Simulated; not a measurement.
## P on W(100): change of the work function

Aim: the work function of W(100) at several coverages of P (hollow site), and the dipole that each adsorbate carries.

Method: plane-wave DFT, PBE, built-in PAW.

## 1. The starting structure

The cell holds 5 atoms: 5 W. Its edges and angles: a = 3.160 Å, b = 3.160 Å, c = 24.320 Å, α = 90.0°, β = 90.0°, γ = 90.0°. Vacuum lies along c.

## 2. The clean slab

The bare slab comes first, as the zero from which every change is counted. The two lowest layers are held at bulk places and the upper ones relax. The dipole correction removes the false field that a one-sided slab makes across the periodic vacuum, so each face gets a flat vacuum level of its own.

input.yaml reads:

```yaml
crystal:
  lattice:
    - [3.16, 0.0, 0.0]
    - [0.0, 3.16, 0.0]
    - [0.0, 0.0, 24.32]
  atoms:
    - { symbol: W, position: [0.0, 0.0, 0.3700657895] }
    - { symbol: W, position: [0.5, 0.5, 0.4350328947] }
    - { symbol: W, position: [0.0, 0.0, 0.5] }
    - { symbol: W, position: [0.5, 0.5, 0.5649671053] }
    - { symbol: W, position: [0.0, 0.0, 0.6299342105] }
kpoints:
  mp_grid: { grid: [12, 12, 1] }
hamiltonian:
  xc: pbe
scf:
  occupations: { method: fermi_dirac, width: 0.1 }
  convergence: { dr2_threshold: 1.0e-08 }
efield:
  axis: 3
  dipole_correction: true
  ramp_position: 0.97
  ramp_width: 0.06
relax:
  f_tol: 0.02
  max_steps: 60
  constraints: [{ sites: [0, 1] }]
output:
  write_potential: true
  write_density: true
  volumetric_format: npy
```

Run with:

```console
dft run input.yaml --threads 4 --pin off --max-ram 16384MiB --backend cpu --events-out ev --progress --plain --runs-dir out
```

Numbers of over 12 decimals in the logs are rounded to 6 here.

Output:

```text
Engine: dft, aarch64-unknown-linux-gnu
Pseudopotentials: kind: paw
Pseudopotential: W, paw, valence charge 14, recommended cutoff 420 eV (normal), W.paw
Functional definition: PBE
  parameter kappa = 0.804
  parameter beta = 0.066725
  exchange = pbe_x(kappa = kappa, mu = beta*pi^2/3)
  correlation = pbe_c(beta = beta)
Crystal: 5 atoms, lattice volume = 242.850 Å³
Basis set: ecut = 420 eV, 4785 PW (Γ), exchange–correlation on 48×48×360 points (8 copies of the dense FFT grid, shifted against one another)
Bands: 42, of which v1, the nominal top of the filled ones, is band 35 counted from 1 (34 counted from 0)
Symmetry: 8 space group operations
k-points: 28 of 144
Non-local potential: W, projectors of the file, l = 0: 3, l = 1: 2, l = 2: 2, l = 3: 1
PAW form: soft (Blöchl's): semilocal exchange-correlation on the pseudo side does not see the compensation charge
PAW one-centre angular grid: W, 590 points (default); XC on 64 Gauss nodes
Initial density: superposition of atomic densities (neutral atoms: chi_scale 0, normalization atom), corrected by the library's trained network
Initial wavefunctions: pseudopotential atomic-orbital guess
Functional: x = pbe(κ = 0.804, μ = 0.219515), c = pbe(β = 0.066725)
SCF iter   1: F=—  HF=-51918.951096 eV  |F-HF|=—  |Δ(HF+E_count)|=         —  Δρ=5.95e-3  dr2=2.55e-1  ethr=1.77e-3  p=0.000 e·Å  D=6.81e-15 V/Å  ΔV_dip=-0.00 eV  dr2_dipole=1.36e-7  V_vac-E_F(+/−)=4.35/4.35 eV  ⟨swp⟩=8.6  Hψ=5700  notcnv=0
efield: sawtooth ramp at fractional position 0.9700 (set: `efield.ramp_position`, or a place that a band, a saddle search or an elastic batch's reference lends), width 0.0600; the density the first Hamiltonian is built on has a dipole p = 0.000 e·Å; the dipole correction subtracts the counter field D = 6.81e-15 V/Å, which shifts the + side's vacuum level by -0.00 eV against the − side's; the planar-averaged density in the ramp window peaks in size at 1.3e-5 e/Å³
preconditioner: auto → LDOS  [metal: Δε(μ)=0.012 eV  Ē_g=4.218 eV  σ=0.100 eV  W_gap=0.03  n_scr=44 (ndim 8)  ℏωp=13.1 eV  f_vac=0.578  D(μ)=6.08/eV (n_scr^D=36)  β→1.0]
SCF iter   2: F=—  HF=-51918.934199 eV  |F-HF|=—  |Δ(HF+E_count)|=   1.69e-2  Δρ=4.40e-3  dr2=1.09e-1  ethr=3.64e-4  p=0.000 e·Å  D=4.17e-6 V/Å  ΔV_dip=-0.00 eV  dr2_dipole=3.08e-7  V_vac-E_F(+/−)=4.26/4.26 eV  ⟨swp⟩=2.3  Hψ=2028  notcnv=0
SCF iter   3: F=—  HF=-51918.923002 eV  |F-HF|=—  |Δ(HF+E_count)|=   1.12e-2  Δρ=1.09e-3  dr2=7.42e-3  ethr=1.56e-4  p=0.000 e·Å  D=2.29e-6 V/Å  ΔV_dip=-0.00 eV  dr2_dipole=1.82e-8  V_vac-E_F(+/−)=4.26/4.26 eV  ⟨swp⟩=2.0  Hψ=1782  notcnv=0
SCF iter   4: F=—  HF=-51918.923165 eV  |F-HF|=—  |Δ(HF+E_count)|=   1.63e-4  Δρ=3.17e-4  dr2=3.30e-4  ethr=1.06e-5  p=0.000 e·Å  D=1.72e-6 V/Å  ΔV_dip=-0.00 eV  dr2_dipole=1.10e-9  V_vac-E_F(+/−)=4.24/4.24 eV  ⟨swp⟩=2.3  Hψ=1596  notcnv=0
SCF iter   5: F=—  HF=-51918.923261 eV  |F-HF|=—  |Δ(HF+E_count)|=   9.64e-5  Δρ=1.24e-4  dr2=3.15e-5  ethr=4.72e-7  p=0.000 e·Å  D=1.00e-6 V/Å  ΔV_dip=-0.00 eV  dr2_dipole=1.38e-10  V_vac-E_F(+/−)=4.23/4.23 eV  ⟨swp⟩=3.1  Hψ=2006  notcnv=0
SCF iter   6: F=—  HF=-51918.923293 eV  |F-HF|=—  |Δ(HF+E_count)|=   3.16e-5  Δρ=4.17e-5  dr2=4.78e-6  ethr=4.50e-8  p=0.000 e·Å  D=1.96e-7 V/Å  ΔV_dip=-0.00 eV  dr2_dipole=5.97e-16  V_vac-E_F(+/−)=4.23/4.23 eV  ⟨swp⟩=2.6  Hψ=2033  notcnv=0
SCF iter   7: F=—  HF=-51918.923579 eV  |F-HF|=—  |Δ(HF+E_count)|=   2.87e-4  Δρ=1.09e-5  dr2=2.41e-7  ethr=6.83e-9  p=0.000 e·Å  D=5.72e-8 V/Å  ΔV_dip=-0.00 eV  dr2_dipole=9.73e-12  V_vac-E_F(+/−)=4.23/4.23 eV  ⟨swp⟩=3.0  Hψ=2273  notcnv=0
SCF iter   8: F=—  HF=-51918.923580 eV  |F-HF|=—  |Δ(HF+E_count)|=   8.23e-7  Δρ=2.94e-6  dr2=3.54e-8  ethr=3.44e-10  p=-0.000 e·Å  D=-2.19e-9 V/Å  ΔV_dip=0.00 eV  dr2_dipole=1.09e-13  V_vac-E_F(+/−)=4.23/4.23 eV  ⟨swp⟩=3.1  Hψ=2343  notcnv=0
SCF iter   9: F=-51918.923580 eV  HF=-51918.923580 eV  |F-HF|=8.37e-9  |Δ(HF+E_count)|=   5.98e-8  Δρ=8.67e-7  dr2=5.35e-9  ethr=1.43e-11  p=-0.000 e·Å  D=-1.94e-8 V/Å  ΔV_dip=0.00 eV  dr2_dipole=1.47e-12  V_vac-E_F(+/−)=4.23/4.23 eV  ⟨swp⟩=11.4  Hψ=8999  notcnv=0
SCF 1 converged in 9 iterations: F = -51918.923580 eV  dr2 = 5.35e-9
  greatest PAW one-centre occupation: 1.000 electrons in one spin orbital (limit 2), on the W atom at site 0 (counted from 0), in its partial waves of l = 0
relax step   1: F+E_penalty+E_count = -51918.92358024 eV  Δ(F+E_penalty+E_count) = +0.000e0 eV  max|allowed force component| = 1.592e0 eV/Å  Δτ_max = 0.0000 Å  (9 SCF iters, accepted)
Initial density: handed on by an earlier stage of this run
Initial wavefunctions: those handed on with the density
SCF iter   1: F=—  HF=-51918.860680 eV  |F-HF|=—  |Δ(HF+E_count)|=         —  Δρ=1.54e-2  dr2=6.16e0  ethr=3.10e-3  p=-0.000 e·Å  D=-1.58e-7 V/Å  ΔV_dip=0.00 eV  dr2_dipole=1.87e0  V_vac-E_F(+/−)=4.30/4.30 eV  ⟨swp⟩=6.5  Hψ=3751  notcnv=0
efield: sawtooth ramp at fractional position 0.9700 (set: `efield.ramp_position`, or a place that a band, a saddle search or an elastic batch's reference lends), width 0.0600; the density the first Hamiltonian is built on has a dipole p = -0.000 e·Å; the dipole correction subtracts the counter field D = -1.58e-7 V/Å, which shifts the + side's vacuum level by +0.00 eV against the − side's; the planar-averaged density in the ramp window peaks in size at 1.5e-6 e/Å³
preconditioner: auto → LDOS  [metal: Δε(μ)=0.006 eV  Ē_g=4.379 eV  σ=0.100 eV  W_gap=0.01  n_scr=44 (ndim 8)  ℏωp=13.1 eV  f_vac=0.587  D(μ)=5.24/eV (n_scr^D=14)  β→1.0]
SCF iter   2: F=—  HF=-51918.713984 eV  |F-HF|=—  |Δ(HF+E_count)|=   1.47e-1  Δρ=5.16e-3  dr2=4.47e-1  ethr=3.10e-3  p=0.010 e·Å  D=7.11e-3 V/Å  ΔV_dip=-0.17 eV  dr2_dipole=4.53e-2  V_vac-E_F(+/−)=4.02/4.20 eV  ⟨swp⟩=2.5  Hψ=1825  notcnv=0
SCF iter   3: F=—  HF=-51918.691290 eV  |F-HF|=—  |Δ(HF+E_count)|=   2.27e-2  Δρ=2.17e-3  dr2=7.74e-2  ethr=6.38e-4  p=0.001 e·Å  D=9.34e-4 V/Å  ΔV_dip=-0.02 eV  dr2_dipole=4.37e-3  V_vac-E_F(+/−)=4.21/4.23 eV  ⟨swp⟩=2.5  Hψ=1825  notcnv=0
SCF iter   4: F=—  HF=-51918.684666 eV  |F-HF|=—  |Δ(HF+E_count)|=   6.62e-3  Δρ=4.62e-4  dr2=2.96e-3  ethr=1.11e-4  p=0.004 e·Å  D=2.87e-3 V/Å  ΔV_dip=-0.07 eV  dr2_dipole=7.96e-4  V_vac-E_F(+/−)=4.16/4.23 eV  ⟨swp⟩=2.2  Hψ=1741  notcnv=0
SCF iter   5: F=—  HF=-51918.684365 eV  |F-HF|=—  |Δ(HF+E_count)|=   3.01e-4  Δρ=1.49e-4  dr2=1.60e-4  ethr=4.23e-6  p=0.004 e·Å  D=3.15e-3 V/Å  ΔV_dip=-0.08 eV  dr2_dipole=3.00e-6  V_vac-E_F(+/−)=4.15/4.23 eV  ⟨swp⟩=2.4  Hψ=1933  notcnv=0
[...]
SCF iter   6: F=—  HF=-51919.034438 eV  |F-HF|=—  |Δ(HF+E_count)|=   2.45e-6  Δρ=3.86e-5  dr2=9.60e-6  ethr=8.13e-8  p=0.007 e·Å  D=5.01e-3 V/Å  ΔV_dip=-0.12 eV  dr2_dipole=2.38e-6  V_vac-E_F(+/−)=4.13/4.25 eV  ⟨swp⟩=2.0  Hψ=1754  notcnv=0
SCF iter   7: F=—  HF=-51919.034732 eV  |F-HF|=—  |Δ(HF+E_count)|=   2.94e-4  Δρ=1.68e-5  dr2=1.14e-6  ethr=1.37e-8  p=0.006 e·Å  D=4.83e-3 V/Å  ΔV_dip=-0.12 eV  dr2_dipole=2.79e-7  V_vac-E_F(+/−)=4.13/4.25 eV  ⟨swp⟩=2.3  Hψ=1674  notcnv=0
SCF iter   8: F=—  HF=-51919.034732 eV  |F-HF|=—  |Δ(HF+E_count)|=   3.20e-7  Δρ=6.21e-6  dr2=1.03e-7  ethr=1.62e-9  p=0.006 e·Å  D=4.79e-3 V/Å  ΔV_dip=-0.12 eV  dr2_dipole=1.66e-10  V_vac-E_F(+/−)=4.13/4.25 eV  ⟨swp⟩=2.5  Hψ=1992  notcnv=0
SCF iter   9: F=—  HF=-51919.034733 eV  |F-HF|=—  |Δ(HF+E_count)|=   1.32e-7  Δρ=2.55e-6  dr2=3.68e-8  ethr=1.43e-11  p=0.006 e·Å  D=4.77e-3 V/Å  ΔV_dip=-0.12 eV  dr2_dipole=6.24e-10  V_vac-E_F(+/−)=4.13/4.25 eV  ⟨swp⟩=12.2  Hψ=9836  notcnv=0
SCF iter  10: F=-51919.034733 eV  HF=-51919.034733 eV  |F-HF|=8.15e-9  |Δ(HF+E_count)|=   8.21e-9  Δρ=7.82e-7  dr2=2.91e-9  ethr=1.43e-11  p=0.006 e·Å  D=4.77e-3 V/Å  ΔV_dip=-0.12 eV  dr2_dipole=2.47e-11  V_vac-E_F(+/−)=4.13/4.25 eV  ⟨swp⟩=9.2  Hψ=8766  notcnv=0
SCF 3 converged in 10 iterations: F = -51919.034733 eV  dr2 = 2.91e-9
relax step   3: F+E_penalty+E_count = -51919.03473260 eV  Δ(F+E_penalty+E_count) = -1.112e-1 eV  max|allowed force component| = 2.016e-1 eV/Å  Δτ_max = 0.0990 Å  (10 SCF iters, accepted)
SCF iter   1: F=—  HF=-51919.036582 eV  |F-HF|=—  |Δ(HF+E_count)|=         —  Δρ=7.31e-4  dr2=7.74e-3  ethr=3.62e-4  p=0.006 e·Å  D=4.77e-3 V/Å  ΔV_dip=-0.12 eV  dr2_dipole=1.41e-3  V_vac-E_F(+/−)=4.13/4.25 eV  ⟨swp⟩=1.9  Hψ=1723  notcnv=0
efield: sawtooth ramp at fractional position 0.9700 (set: `efield.ramp_position`, or a place that a band, a saddle search or an elastic batch's reference lends), width 0.0600; the density the first Hamiltonian is built on has a dipole p = 0.006 e·Å; the dipole correction subtracts the counter field D = 4.77e-3 V/Å, which shifts the + side's vacuum level by -0.12 eV against the − side's; the planar-averaged density in the ramp window peaks in size at 2.1e-6 e/Å³
preconditioner: auto → LDOS  [metal: Δε(μ)=0.017 eV  Ē_g=4.256 eV  σ=0.100 eV  W_gap=0.04  n_scr=44 (ndim 8)  ℏωp=13.1 eV  f_vac=0.581  D(μ)=6.09/eV (n_scr^D=36)  β→1.0]
SCF iter   2: F=—  HF=-51919.036463 eV  |F-HF|=—  |Δ(HF+E_count)|=   1.19e-4  Δρ=4.41e-4  dr2=2.28e-3  ethr=1.11e-5  p=0.006 e·Å  D=4.44e-3 V/Å  ΔV_dip=-0.11 eV  dr2_dipole=2.62e-5  V_vac-E_F(+/−)=4.14/4.25 eV  ⟨swp⟩=2.0  Hψ=1771  notcnv=0
SCF iter   3: F=—  HF=-51919.036284 eV  |F-HF|=—  |Δ(HF+E_count)|=   1.79e-4  Δρ=1.27e-4  dr2=1.73e-4  ethr=3.26e-6  p=0.006 e·Å  D=4.65e-3 V/Å  ΔV_dip=-0.11 eV  dr2_dipole=2.42e-8  V_vac-E_F(+/−)=4.14/4.25 eV  ⟨swp⟩=2.1  Hψ=1634  notcnv=0
SCF iter   4: F=—  HF=-51919.036259 eV  |F-HF|=—  |Δ(HF+E_count)|=   2.49e-5  Δρ=2.81e-5  dr2=2.75e-6  ethr=2.47e-7  p=0.006 e·Å  D=4.59e-3 V/Å  ΔV_dip=-0.11 eV  dr2_dipole=2.07e-8  V_vac-E_F(+/−)=4.14/4.25 eV  ⟨swp⟩=3.1  Hψ=1945  notcnv=0
SCF iter   5: F=—  HF=-51919.036537 eV  |F-HF|=—  |Δ(HF+E_count)|=   2.78e-4  Δρ=1.20e-5  dr2=5.50e-7  ethr=3.93e-9  p=0.006 e·Å  D=4.56e-3 V/Å  ΔV_dip=-0.11 eV  dr2_dipole=7.15e-9  V_vac-E_F(+/−)=4.14/4.25 eV  ⟨swp⟩=2.9  Hψ=2276  notcnv=0
SCF iter   6: F=—  HF=-51919.036538 eV  |F-HF|=—  |Δ(HF+E_count)|=   4.48e-7  Δρ=5.04e-6  dr2=1.34e-7  ethr=7.85e-10  p=0.006 e·Å  D=4.56e-3 V/Å  ΔV_dip=-0.11 eV  dr2_dipole=2.24e-9  V_vac-E_F(+/−)=4.14/4.25 eV  ⟨swp⟩=2.3  Hψ=1805  notcnv=0
SCF iter   7: F=—  HF=-51919.036538 eV  |F-HF|=—  |Δ(HF+E_count)|=   1.56e-7  Δρ=1.69e-6  dr2=1.86e-8  ethr=1.91e-10  p=0.006 e·Å  D=4.56e-3 V/Å  ΔV_dip=-0.11 eV  dr2_dipole=2.72e-10  V_vac-E_F(+/−)=4.14/4.25 eV  ⟨swp⟩=2.4  Hψ=1669  notcnv=0
SCF iter   8: F=-51919.036538 eV  HF=-51919.036538 eV  |F-HF|=9.17e-10  |Δ(HF+E_count)|=   2.06e-8  Δρ=2.85e-7  dr2=4.76e-10  ethr=1.43e-11  p=0.006 e·Å  D=4.56e-3 V/Å  ΔV_dip=-0.11 eV  dr2_dipole=4.89e-11  V_vac-E_F(+/−)=4.14/4.25 eV  ⟨swp⟩=11.2  Hψ=8810  notcnv=0
SCF 4 converged in 8 iterations: F = -51919.036538 eV  dr2 = 4.76e-10
relax step   4: F+E_penalty+E_count = -51919.03653794 eV  Δ(F+E_penalty+E_count) = -1.805e-3 eV  max|allowed force component| = 1.013e-2 eV/Å  Δτ_max = 0.0132 Å  (8 SCF iters, accepted)
NSCF: frozen V_eff on 28 k-points
the band table was solved once a step of the walk had ended and its energy, with any forces and stress, was formed, with the checks that follow a solve (5706 applications of the Hamiltonian). They found nothing against the state; the energy, forces and stress were not computed again (output.eigenvalues in the input reference)
WARN: The output density's exchange-correlation potential varies sharply where the density is thin. Do not read a vacuum level from v_tot or v_xc, or from such a field of the output density. On a cell that repeats whose density bears no net charge and no dipole along the vacuum's axis use v_es (v_loc + v_h of the components); under efield.dipole_correction with no amplitude use v_es + v_field, which holds any externa [...]
SCF converged after 8 iterations
Free energy (F): -51919.036538 eV
Harris-Foulkes:  -51919.036538 eV  (|F-HF|=9.17e-10)
Internal energy: -51918.841452 eV  (E = F + TS)
E sigma→0 (E₀):  -51918.938995 eV
Entropy (-TS):   -0.195086 eV (-39.017 meV/atom)
Fermi energy:    4.625999 eV
Dipole field:    D = 0.004553 V/Å  (p = 0.006111 e·Å, saw-weighted, corrected)
Work function:   Φ+ = 4.1402 eV   Φ− = 4.2509 eV
Levels:          The Fermi level and band energies are counted from a zero that moves with the ramp; work functions are not
--- Per-component energies (eV) ---
  E_band       = -1645.874117
  E_kinetic    = 2239.392053
  E_local      = -86026.431704  (includes V_loc(G=0)·N_el)
  E_nonlocal   = 8.030762
  E_hartree    = 41971.393780
  E_xc         = -1327.462600
  E_vxc        = -1184.410986  (∫ρ·V_xc dr)
  E_paw        = -42812.968297  (= ΣΔE_a)
  E_vpaw       = -625.239658  (= ΣTr[D̂ρ^β])
  E_aug_tail   = -0.000292  (compensation charges beyond the density's cutoff)
  E_efield     = 0.000014  (sawtooth field / dipole correction)
  E_vefield    = 0.001484  (∫n·V_field dr)
  E_ewald      = 34029.204834
  E_smearing   = -0.195086  (= −TS)
  E_closure    = -0.000000  (closes the sum)
  Σ components = -51919.036538   (vs F -51919.036538, Δ=0.00e0)
--- Forces (eV/Å), atoms counted from 1 ---
  atom   1  W      0.00000000    -0.00000000     1.17619827
  atom   2  W     -0.00000000     0.00000000    -1.16365842
  atom   3  W      0.00000000     0.00000000     0.00643896
  atom   4  W     -0.00000000     0.00000000    -0.00883341
  atom   5  W     -0.00000000     0.00000000    -0.01013391
  max |Σ_I F_I| component: 1.15e-5 eV/Å
--- Band table (eV; the first three rows and the last of 28) ---
  k-point 0: bands = [... 31 lower, 3.9668, 3.9668, 4.2629, 4.3964, 4.5526, 4.7209, 4.7256, 4.7256, ... 3 higher]
  k-point 1: bands = [... 31 lower, 3.9951, 4.0760, 4.0848, 4.3099, 4.4402, 4.6657, 5.2346, 5.2855, ... 3 higher]
  k-point 2: bands = [... 31 lower, 3.8308, 3.8974, 3.9275, 4.0569, 4.7980, 5.0730, 5.4757, 5.6383, ... 3 higher]
  k-point 27: bands = [... 31 lower, 3.6812, 3.6812, 6.3929, 6.3929, 6.4506, 6.5904, 7.0051, 7.0051, ... 3 higher]
--- Relaxed structure (4 steps of the walk, 3 accepted, 0 SCFs on fresh bases) ---
  F+E_penalty+E_count = -51919.03653794 eV   max|allowed force component| = 1.013e-2 eV/Å
  atoms:
    - { symbol: W, position: [0.0, 0.0, 0.3700657895] }
    - { symbol: W, position: [0.500000, 0.500000, 0.435033] }
    - { symbol: W, position: [0, 0, 0.499966] }
    - { symbol: W, position: [0.500000, 0.500000, 0.567590] }
    - { symbol: W, position: [-5.274927382685451e-18, 0, 0.626407] }
```

Run time: 29 s. Hardware: 4 threads of Arm Neoverse V1, shared host; peak memory 0.63 GiB.

Relaxation path:

```
step  energy less that of the first step (eV)  largest force component (eV/Å)
   1                                   0.0000                          1.5923
   2                                   0.2389                          2.9711
   3                                  -0.1112                          0.2016
   4                                  -0.1130                          0.0101
```

Relaxation step 2 was tried and not accepted.

Forces are held to the 8 operations that the run works with; a distortion that breaks them can't arise in this run.

The atoms that moved most (Å):

```
atom     dx     dy      dz  length
  W5  0.000  0.000  -0.086   0.086
  W4  0.000  0.000   0.064   0.064
```

Final coordinates:

```cif
data_structure
_symmetry_space_group_name_H-M 'P 1'
_symmetry_Int_Tables_number 1
_cell_length_a 3.1600
_cell_length_b 3.1600
_cell_length_c 24.3200
_cell_angle_alpha 90.000
_cell_angle_beta 90.000
_cell_angle_gamma 90.000
_cell_volume 242.85
loop_
_atom_site_label
_atom_site_type_symbol
_atom_site_fract_x
_atom_site_fract_y
_atom_site_fract_z
_atom_site_occupancy
W1 W 0.00000 0.00000 0.37007 1
W2 W 0.50000 0.50000 0.43503 1
W3 W 0.00000 0.00000 0.49997 1
W4 W 0.50000 0.50000 0.56759 1
W5 W 0.00000 0.00000 0.62641 1
```

Numbers from this step:

* energy at zero smearing: -51918.9390 eV
* work function, upper face: 4.140 eV
* work function, lower face: 4.251 eV
* dipole along the normal: 0.006111 e·Å
* step between the vacuum levels: -0.1107 eV

Running mean over 1.58 Å of the planar mean; the ramp of the sawtooth is left out. The electron's electrostatic potential energy less the Fermi level by z:

z (Å), electron's electrostatic potential energy less the Fermi level (eV) and a bar from the least value:
```
      3.0        4.3 ##############################
      3.5        4.3 ##############################
      4.0        4.3 ##############################
      4.5        4.2 ##############################
      5.0        4.2 ##############################
      5.5        4.2 ##############################
      6.0        4.2 ##############################
      6.5        4.0 ##############################
      7.0        3.4 #############################
      7.5        1.7 ##########################
      8.0       -2.6 ###################
      8.5       -8.0 ##########
      9.0      -11.3 ####
      9.5      -12.2 ###
     10.0      -12.4 ###
     10.5      -12.5 ##
     11.0      -12.6 ##
     11.5      -12.7 ##
     12.0      -12.6 ##
     12.5      -12.2 ###
     13.0      -12.0 ###
     13.5      -12.4 ##
     14.0      -13.4 #
     14.5      -13.9 
     15.0      -13.0 #
     15.5      -10.2 ######
     16.0       -5.2 ##############
     16.5        0.0 #######################
     17.0        2.8 ############################
     17.5        3.7 #############################
     18.0        4.0 ##############################
     18.5        4.1 ##############################
     19.0        4.1 ##############################
     19.5        4.1 ##############################
     20.0        4.1 ##############################
     20.5        4.1 ##############################
     21.0        4.1 ##############################
```

The relaxation took 4 steps and lowered the energy by 0.11 eV; the largest force on the free atoms ends at 0.010 eV/Å.

The work function of the upper face is 4.14 eV.

[end of part 1 of 4]

[Logs are printed without paths, hosts, clocks, repeated set-up lines and the standing remarks that a program may print on its own settings, such as how far it seeks lower states.]

[Hosts, paths, dates, database ids (printed as entryN), source tags and the programs' standing remarks are cut or masked in the printed files.]

[Maps of the electrostatic potential energy from the program leave out the sawtooth potential of an applied field or a dipole correction, so their vacuum need not be flat; planar profiles and work functions include it.]
